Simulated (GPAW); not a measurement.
## Y2C(OH)2 MXene monolayer in an electric field

Wanted: the out-of-plane polarisability of Y2C(OH)2 MXene monolayer.

Program: GPAW 26.7.0. Level of theory: GPAW, PAW setups; layer in a repeated cell with vacuum, relaxation of atoms and in-plane cell, in the first sound run; inputs show where later runs differ. Results are calculated unless marked as measured.

### Step 1. The starting structure

The cell holds 7 atoms: 2 H, 2 O, 2 Y and 1 C. Its edges and angles: a = 3.478 Å, b = 3.478 Å, c = 25.223 Å, α = 90.0°, β = 90.0°, γ = 120.0°. Vacuum lies along c.

### Step 2. Relaxation

Forces are removed first; all later runs use this geometry.

run.py reads:

```python
import json
import numpy as np
from ase import Atoms
from ase.filters import FrechetCellFilter
from ase.optimize import BFGS
from gpaw import GPAW, PW

slab = Atoms(
    ['H', 'O', 'Y', 'C', 'Y', 'O', 'H'],
    positions=[
        [-0.00000, 2.00789, 9.00000],
        [-0.00000, 2.00789, 9.98000],
        [1.73888, 1.00394, 11.23909],
        [0.00000, 0.00000, 12.61132],
        [-0.00000, 2.00789, 13.98355],
        [1.73888, 1.00394, 15.24263],
        [1.73888, 1.00394, 16.22263]],
    cell=[[3.47776, 0.0, 0.0], [-1.73888, 3.01183, 0.0], [0.0, 0.0, 25.2226]],
    pbc=[True, True, True])

slab.calc = GPAW(mode=PW(600), xc='PBE', kpts={'size': (9, 9, 1), 'gamma': True},
                 occupations={'name': 'fermi-dirac', 'width': 0.05}, nbands='160%',
                 convergence={'density': 1e-05}, maxiter=200,
                 symmetry={'tolerance': 1e-3}, txt='slab.txt')
result = {}
# The in-plane cell is free; stress needs a cell that repeats along all three vectors
path = []
opt = BFGS(FrechetCellFilter(slab, mask=[1, 1, 0, 0, 0, 1]), maxstep=0.2)
opt.attach(lambda: path.append((slab.get_potential_energy(), slab.positions.tolist(), slab.get_forces().tolist())))
result['relaxed'] = bool(opt.run(fmax=0.02, steps=45))
result['path'] = path
result['cell'] = slab.cell.tolist()
print('in-plane lattice', slab.cell.cellpar().round(4)[[0, 1, 5]])
energy = slab.get_potential_energy()
fermi = slab.calc.get_fermi_level()
v = slab.calc.get_electrostatic_potential().mean((0, 1)) - fermi
n = slab.calc.get_pseudo_density().mean((0, 1))
L = slab.cell[2, 2]
z = np.arange(len(v)) * L / len(v)
low, high = slab.positions[:, 2].min(), slab.positions[:, 2].max()
below, above = np.interp([low - 6.8, high + 6.8], z, v)
slopes = [np.interp(x, z, np.gradient(v, z)) for x in (low - 6.8, high + 6.8)]
eps = np.array([[slab.calc.get_eigenvalues(k, s) for k in range(len(slab.calc.get_ibz_k_points()))]
                for s in range(slab.calc.get_number_of_spins())]) - fermi
top, bottom = eps[eps < 0].max(), eps[eps > 0].min()
dipole = slab.get_dipole_moment()[2]
print(f'energy {energy:.4f} eV, Fermi level {fermi:.4f} eV, dipole {dipole:.5f} e A')
print(f'potential 6.8 A off the faces, from the Fermi level: lower {below:.4f} eV, upper {above:.4f} eV')
print(f'slope of the potential there: lower {slopes[0]:.5f}, upper {slopes[1]:.5f} eV/A')
print(f'nearest levels on the mesh: {top:.4f} and {bottom:.4f} eV')
print('magnetic moment', round(slab.get_magnetic_moment(), 3))
result.update(energy=energy, fermi=fermi, dipole=dipole, below=below, above=above, slopes=slopes, edges=[top, bottom],
              z=z.tolist(), v=v.tolist(), n=n.tolist(), positions=slab.positions.tolist(),
              forces=slab.get_forces(apply_constraint=False).tolist(), moments=slab.get_magnetic_moments().tolist())
json.dump(result, open('result.json', 'w'))
```

On the command line:

```sh
OMP_NUM_THREADS=1 OPENBLAS_NUM_THREADS=1 python run.py
```

Output:

```text
Step          Energy          fmax
BFGS:    0      -45.698790        0.956542
BFGS:    1      -45.721283        0.532242
BFGS:    2      -45.738736        0.452769
BFGS:    3      -45.834401        0.350437
BFGS:    4      -45.844103        0.263146
BFGS:    5      -45.851713        0.051383
BFGS:    6      -45.851797        0.027378
BFGS:    7      -45.851579        0.019927
in-plane lattice [  3.5442   3.5442 120.    ]
energy -45.8513 eV, Fermi level 1.1536 eV, dipole 0.00059 e A
potential 6.8 A off the faces, from the Fermi level: lower 1.3562 eV, upper 1.3545 eV
slope of the potential there: lower 0.00015, upper 0.00061 eV/A
nearest levels on the mesh: -0.2517 and 0.1733 eV
magnetic moment 0.0
```

Wall time 6.2 min (1 thread of AMD EPYC 7B13 (Zen 3), shared host); peak memory 0.46 GiB.

This step gave:

| Item | Value |
| --- | --- |
| dipole along the normal | 5.93e-4 e·Å |
| levels nearest the Fermi level on the mesh | -0.2517, 0.1733 eV from the Fermi level |

The electrostatic potential energy of an electron (without an applied field's), less the Fermi level, planar mean oscillates, so the rows of the table below give means over windows of 1.84 Å about each position, cut where the curve ends. Its maxima inside the range that stand out by 2 % of the span (Å: eV): 9.3: 0.482, 10.3: -4.62, 12.2: -3.39, 13.0: -3.39, 14.9: -4.63, 15.9: 0.475. Its minima: 8.9: -0.317, 10.0: -7.63, 11.2: -17.9, 12.6: -7.19, 14.0: -17.9, 15.2: -7.63, 16.3: -0.324.

Table of electrostatic potential energy of an electron (without an applied field's), less the Fermi level, planar mean by z; means over each step:

z (Å), electrostatic potential energy of an electron (without an applied field's), less the Fermi level, planar mean (eV) and a bar from the least value:
```
     0.92        1.4 ##############################
     2.76        1.4 ##############################
     4.60        1.4 ##############################
     6.44        1.3 ##############################
     8.28        0.8 #############################
    10.12       -6.0 ###########
    11.96       -9.0 ###
    13.80      -10.3 
    15.64       -2.9 ###################
    17.48        1.2 ##############################
    19.32        1.3 ##############################
    21.16        1.4 ##############################
    23.00        1.4 ##############################
    24.84        1.4 ##############################
```

The pseudo valence density, planar mean oscillates, so the rows of the table below give means over windows of 1.23 Å about each position, cut where the curve ends. Its maxima inside the range that stand out by 2 % of the span (Å: e/Å³): 10.0: 0.705, 11.2: 0.842, 12.6: 0.410, 14.0: 0.842, 15.2: 0.705. Its minima: 10.5: 0.393, 12.1: 0.375, 13.1: 0.375, 14.7: 0.393.

Table of pseudo valence density, planar mean by z; means over each step:

z (Å), pseudo valence density, planar mean (e/Å³) and a bar:
```
     5.54      0.000 
     6.77      0.000 
     8.00      0.012 #
     9.22      0.262 #############
    10.46      0.553 ##########################
    11.69      0.567 ###########################
    12.92      0.406 ###################
    14.14      0.626 ##############################
    15.38      0.492 ########################
    16.61      0.071 ###
    17.83      0.002 
    19.06      0.000
```

The relaxation lowered the energy of the cell by 0.154 eV (energies extrapolated to zero smearing; the optimiser's log prints free energies). The largest force left on a free atom is 0.020 eV/Å.

### Step 3. The slab's potential

With the geometry fixed, the planar mean of the potential gives the vacuum level on each side.

This step: GPAW, PAW setups; slab in vacuum (GPAW 26.7.0).

The cell differs from the one that the last finished run ended in (c 25.223 → 25.327 Å).

run.py reads:

```python
import json
import numpy as np
from ase import Atoms
from gpaw import GPAW, PW

slab = Atoms(
    ['H', 'O', 'Y', 'C', 'Y', 'O', 'H'],
    positions=[
        [0.00000, 2.04625, 9.00000],
        [0.00000, 2.04625, 9.97079],
        [1.77210, 1.02312, 11.28245],
        [-0.00000, 0.00000, 12.66366],
        [0.00000, 2.04625, 14.04487],
        [1.77210, 1.02312, 15.35652],
        [1.77210, 1.02312, 16.32731]],
    cell=[[3.5442, -0.0, 0.0], [-1.7721, 3.06937, 0.0], [0.0, 0.0, 25.3273]],
    pbc=[True, True, False])

slab.calc = GPAW(mode=PW(500), xc='PBE', kpts={'size': (9, 9, 1), 'gamma': True},
                 occupations={'name': 'fermi-dirac', 'width': 0.05}, nbands='160%',
                 convergence={'density': 1e-05}, maxiter=200,
                 poissonsolver={'dipolelayer': 'xy'},
                 symmetry={'tolerance': 1e-3}, txt='slab.txt')
result = {}
energy = slab.get_potential_energy()
fermi = slab.calc.get_fermi_level()
v = slab.calc.get_electrostatic_potential().mean((0, 1)) - fermi
n = slab.calc.get_pseudo_density().mean((0, 1))
L = slab.cell[2, 2]
z = np.arange(len(v)) * L / len(v)
low, high = slab.positions[:, 2].min(), slab.positions[:, 2].max()
below, above = np.interp([low - 6.8, high + 6.8], z, v)
slopes = [np.interp(x, z, np.gradient(v, z)) for x in (low - 6.8, high + 6.8)]
eps = np.array([[slab.calc.get_eigenvalues(k, s) for k in range(len(slab.calc.get_ibz_k_points()))]
                for s in range(slab.calc.get_number_of_spins())]) - fermi
top, bottom = eps[eps < 0].max(), eps[eps > 0].min()
dipole = slab.get_dipole_moment()[2]
print(f'energy {energy:.4f} eV, Fermi level {fermi:.4f} eV, dipole {dipole:.5f} e A')
print(f'potential 6.8 A off the faces, from the Fermi level: lower {below:.4f} eV, upper {above:.4f} eV')
print(f'slope of the potential there: lower {slopes[0]:.5f}, upper {slopes[1]:.5f} eV/A')
print(f'nearest levels on the mesh: {top:.4f} and {bottom:.4f} eV')
print('magnetic moment', round(slab.get_magnetic_moment(), 3))
result.update(energy=energy, fermi=fermi, dipole=dipole, below=below, above=above, slopes=slopes, edges=[top, bottom],
              z=z.tolist(), v=v.tolist(), n=n.tolist(), positions=slab.positions.tolist(),
              forces=slab.get_forces(apply_constraint=False).tolist(), moments=slab.get_magnetic_moments().tolist())
json.dump(result, open('result.json', 'w'))
```

Output:

```text
energy -45.1471 eV, Fermi level 1.1328 eV, dipole 0.00027 e A
potential 6.8 A off the faces, from the Fermi level: lower 1.3727 eV, upper 1.3685 eV
slope of the potential there: lower -0.00000, upper 0.00000 eV/A
nearest levels on the mesh: -0.2484 and 0.1704 eV
magnetic moment 0.0
```

Wall time 36 s (1 thread); peak memory 0.29 GiB.

Numbers from this step:

* dipole along the normal: 2.72e-4 e·Å
* levels nearest the Fermi level on the mesh: -0.2484, 0.1704 eV from the Fermi level
* upper work function: 1.368 eV
* lower work function: 1.373 eV
* upper ionisation energy: 1.617 eV

The electrostatic potential energy of an electron (without an applied field's), less the Fermi level, planar mean oscillates, so the rows of the table below give means over windows of 1.78 Å about each position, cut where the curve ends. Its maxima inside the range that stand out by 2 % of the span (Å: eV): 9.3: 0.496, 10.4: -4.64, 12.2: -3.37, 13.1: -3.37, 14.9: -4.64, 16.0: 0.492. Its minima: 9.0: -0.297, 10.0: -7.64, 11.3: -17.9, 12.7: -7.19, 14.1: -17.9, 15.3: -7.64, 16.3: -0.301.

Table of electrostatic potential energy of an electron (without an applied field's), less the Fermi level, planar mean by z; means over each step:

```csv
z (Å),"electrostatic potential energy of an electron (without an applied field's), less the Fermi level, planar mean (eV)"
0.89,1.37
2.67,1.37
4.45,1.37
6.23,1.36
8.01,1.05
9.79,-3.41
11.57,-10.4
13.35,-9.18
15.13,-6.14
16.91,0.744
18.69,1.35
20.47,1.37
22.25,1.37
24.03,1.37
```

The pseudo valence density, planar mean oscillates, so the rows of the table below give means over windows of 1.31 Å about each position, cut where the curve ends. Its maxima inside the range that stand out by 2 % of the span (Å: e/Å³): 9.9: 0.696, 11.3: 0.841, 12.8: 0.408, 14.1: 0.841, 15.4: 0.696. Its minima: 10.5: 0.403, 12.2: 0.377, 13.1: 0.377, 14.8: 0.403.

Pseudo valence density, planar mean against z; means over each step:

```csv
z (Å),"pseudo valence density, planar mean (e/Å³)"
5.90,5.0e-5
7.21,8.8e-4
8.52,0.0507
9.82,0.467
11.13,0.616
12.45,0.401
13.76,0.599
15.06,0.530
16.38,0.138
17.69,0.00336
19.00,1.1e-4
20.31,1.3e-5
```

Force by atom:

```csv
atom,x (eV/Å),y (eV/Å),z (eV/Å),size
H1,0.0000,0.0000,-0.0844,0.0844
O2,0.0000,0.0000,0.0793,0.0793
Y3,0.0000,0.0000,0.0143,0.0143
C4,0.0000,0.0000,0.0000,0.0000
Y5,0.0000,0.0000,-0.0143,0.0143
O6,0.0000,0.0000,-0.0793,0.0793
H7,0.0000,0.0000,0.0844,0.0844
```

The layer is gapped, so the Fermi level lies somewhere inside the gap, set by smearing and numerics, and these work functions are no property of the material; the band edges below the vacuum level are. The potential is flat to 3.4e-6 eV/Å where it is read, so the vacuum is wide enough.

### Step 4. In a field

A uniform field along the normal polarises the slab; the atoms stay fixed, so this is the electronic response alone.

Edit run.py of step 3 so:

```diff
@@ -4,2 +4,3 @@
 from gpaw import GPAW, PW
+from gpaw.external import ConstantElectricField
 
@@ -22,2 +23,3 @@
                  poissonsolver={'dipolelayer': 'xy'},
+                 external=ConstantElectricField(-0.2, [0, 0, 1]),
                  symmetry={'tolerance': 1e-3}, txt='slab.txt')
```

Output:

```text
energy -45.1564 eV, Fermi level 0.8686 eV, dipole -0.11789 e A
potential 6.8 A off the faces, from the Fermi level: lower 0.7623 eV, upper 2.7165 eV
slope of the potential there: lower -0.00068, upper 0.00964 eV/A
nearest levels on the mesh: -0.1283 and 0.0342 eV
magnetic moment 0.0
```

Run time: 1.9 min. Hardware: 1 thread; peak memory 0.51 GiB.

This step gave:

| Item | Value |
| --- | --- |
| dipole along the normal | -0.1179 e·Å |
| levels nearest the Fermi level on the mesh | -0.1283, 0.03421 eV from the Fermi level |
| potential below the slab, the applied field's own ramp left out | 0.7623 eV from the Fermi level |
| potential above the slab, the applied field's own ramp left out | 2.717 eV from the Fermi level |

The electrostatic potential energy of an electron (without an applied field's), less the Fermi level, planar mean oscillates, so the rows of the table below give means over windows of 1 Å about each position, cut where the curve ends. Its maxima inside the range that stand out by 2 % of the span (Å: eV): 9.3: 0.0277, 10.4: -4.93, 12.2: -3.35, 13.1: -3.16, 14.9: -4.07, 16.0: 1.28, 24.9: 2.72. Its minima: 9.0: -0.804, 10.0: -7.99, 11.3: -18.0, 12.7: -7.08, 14.1: -17.5, 15.3: -7.00, 16.3: 0.545.

The electrostatic potential energy of an electron (without an applied field's), less the Fermi level, planar mean by z; means over each step:

```csv
z (Å),"electrostatic potential energy of an electron (without an applied field's), less the Fermi level, planar mean (eV)"
0,1.13
1,0.763
2,0.762
3,0.761
4,0.760
5,0.759
6,0.756
7,0.745
8,0.611
9,-0.295
10,-5.37
11,-13.2
12,-6.94
13,-5.11
14,-13.9
15,-5.97
16,-0.0909
17,1.89
18,2.43
19,2.55
20,2.62
21,2.67
22,2.70
23,2.71
24,2.72
25,2.58
```

Force by atom:

```csv
atom,x (eV/Å),y (eV/Å),z (eV/Å),size
H1,0.000,0.000,-0.084,0.084
O2,0.000,0.000,0.126,0.126
Y3,0.000,0.000,-0.080,0.080
C4,0.000,0.000,0.038,0.038
Y5,0.000,0.000,-0.009,0.009
O6,0.000,0.000,-0.084,0.084
H7,0.000,0.000,0.093,0.093
```

The dipole is now -0.118 e Å, against 2.7e-4 in the run without a field.

### Step 5. In a field

Edit run.py of step 4 so:

```diff
@@ -23,3 +23,3 @@
                  poissonsolver={'dipolelayer': 'xy'},
-                 external=ConstantElectricField(-0.2, [0, 0, 1]),
+                 external=ConstantElectricField(-0.1, [0, 0, 1]),
                  symmetry={'tolerance': 1e-3}, txt='slab.txt')
```

Output:

```text
energy -45.1492 eV, Fermi level 1.0450 eV, dipole -0.05121 e A
potential 6.8 A off the faces, from the Fermi level: lower 1.0504 eV, upper 1.9018 eV
slope of the potential there: lower -0.00002, upper 0.00061 eV/A
nearest levels on the mesh: -0.1902 and 0.1072 eV
magnetic moment 0.0
```

Run time: 1.9 min. Hardware: 1 thread; peak memory 0.51 GiB.

Numbers from this step:

- dipole along the normal: -0.05121 e·Å
- levels nearest the Fermi level on the mesh: -0.1902, 0.1072 eV from the Fermi level
- potential below the slab, the applied field's own ramp left out: 1.050 eV from the Fermi level
- potential above the slab, the applied field's own ramp left out: 1.902 eV from the Fermi level

The electrostatic potential energy of an electron (without an applied field's), less the Fermi level, planar mean by z:

```csv
z (Å),"electrostatic potential energy of an electron (without an applied field's), less the Fermi level, planar mean (eV)"
0.0,1.48
0.5,1.05
1.0,1.05
1.5,1.05
2.0,1.05
2.5,1.05
3.0,1.05
3.5,1.05
4.0,1.05
4.5,1.05
5.0,1.05
5.5,1.05
6.0,1.05
6.5,1.04
7.0,1.04
7.5,1.01
8.0,0.935
8.5,0.574
9.0,-0.554
9.5,-0.576
10.0,-7.78
10.5,-5.22
11.0,-14.6
11.5,-15.4
12.0,-4.69
12.5,-5.85
13.0,-3.87
13.5,-7.53
14.0,-17.4
14.5,-10.3
15.0,-4.52
15.5,-5.52
16.0,0.823
16.5,0.451
17.0,1.51
17.5,1.75
18.0,1.82
18.5,1.86
19.0,1.87
19.5,1.88
20.0,1.89
20.5,1.89
21.0,1.90
21.5,1.90
22.0,1.90
22.5,1.90
23.0,1.90
23.5,1.90
24.0,1.90
24.5,1.90
25.0,1.83
```

Force by atom:

```csv
atom,x (eV/Å),y (eV/Å),z (eV/Å),size
H1,0.000,0.000,-0.083,0.083
O2,0.000,0.000,0.100,0.100
Y3,0.000,0.000,-0.026,0.026
C4,0.000,0.000,0.023,0.023
Y5,0.000,0.000,-0.029,0.029
O6,0.000,0.000,-0.073,0.073
H7,0.000,0.000,0.089,0.089
```

The dipole is now -0.0512 e Å, against 2.7e-4 in the run without a field.

### Step 6. In a field

Edit run.py of step 5 so:

```diff
@@ -23,3 +23,3 @@
                  poissonsolver={'dipolelayer': 'xy'},
-                 external=ConstantElectricField(-0.1, [0, 0, 1]),
+                 external=ConstantElectricField(-0.05, [0, 0, 1]),
                  symmetry={'tolerance': 1e-3}, txt='slab.txt')
```

Output:

```text
energy -45.1476 eV, Fermi level 1.1050 eV, dipole -0.02479 e A
potential 6.8 A off the faces, from the Fermi level: lower 1.1962 eV, upper 1.6084 eV
slope of the potential there: lower 0.00001, upper 0.00011 eV/A
nearest levels on the mesh: -0.2274 and 0.1467 eV
magnetic moment 0.0
```

It took 1.9 min on 1 thread; peak memory 0.52 GiB.

### Step 7. Field on

Edit run.py of step 6 so:

```diff
@@ -23,3 +23,3 @@
                  poissonsolver={'dipolelayer': 'xy'},
-                 external=ConstantElectricField(-0.05, [0, 0, 1]),
+                 external=ConstantElectricField(0.05, [0, 0, 1]),
                  symmetry={'tolerance': 1e-3}, txt='slab.txt')
```

Output:

```text
energy -45.1476 eV, Fermi level 1.1050 eV, dipole 0.02479 e A
potential 6.8 A off the faces, from the Fermi level: lower 1.6084 eV, upper 1.1962 eV
slope of the potential there: lower -0.00011, upper -0.00001 eV/A
nearest levels on the mesh: -0.2275 and 0.1467 eV
magnetic moment 0.0
```

Wall time 1.9 min (1 thread); peak memory 0.51 GiB.

Table of electrostatic potential energy of an electron (without an applied field's), less the Fermi level, planar mean by z:

```csv
z (Å),"electrostatic potential energy of an electron (without an applied field's), less the Fermi level, planar mean (eV)"
0.0,1.40
0.5,1.61
1.0,1.61
1.5,1.61
2.0,1.61
2.5,1.61
3.0,1.61
3.5,1.61
4.0,1.61
4.5,1.61
5.0,1.60
5.5,1.60
6.0,1.60
6.5,1.59
7.0,1.58
7.5,1.55
8.0,1.45
8.5,1.06
9.0,-0.107
9.5,-0.186
10.0,-7.45
10.5,-4.96
11.0,-14.4
11.5,-15.2
12.0,-4.62
12.5,-5.86
13.0,-3.96
13.5,-7.69
14.0,-17.7
14.5,-10.6
15.0,-4.89
15.5,-5.96
16.0,0.322
16.5,-0.110
17.0,0.900
17.5,1.11
18.0,1.17
18.5,1.18
19.0,1.19
19.5,1.19
20.0,1.19
20.5,1.19
21.0,1.19
21.5,1.20
22.0,1.20
22.5,1.20
23.0,1.20
23.5,1.20
24.0,1.20
24.5,1.20
25.0,1.23
```

[end of part 1 of 2]

[Logs are printed without paths, hosts, clocks, repeated set-up lines and the standing remarks that a program may print on its own settings, such as how far it seeks lower states.]

[Hosts, paths, dates, database ids (printed as entryN), source tags and the programs' standing remarks are cut or masked in the printed files.]
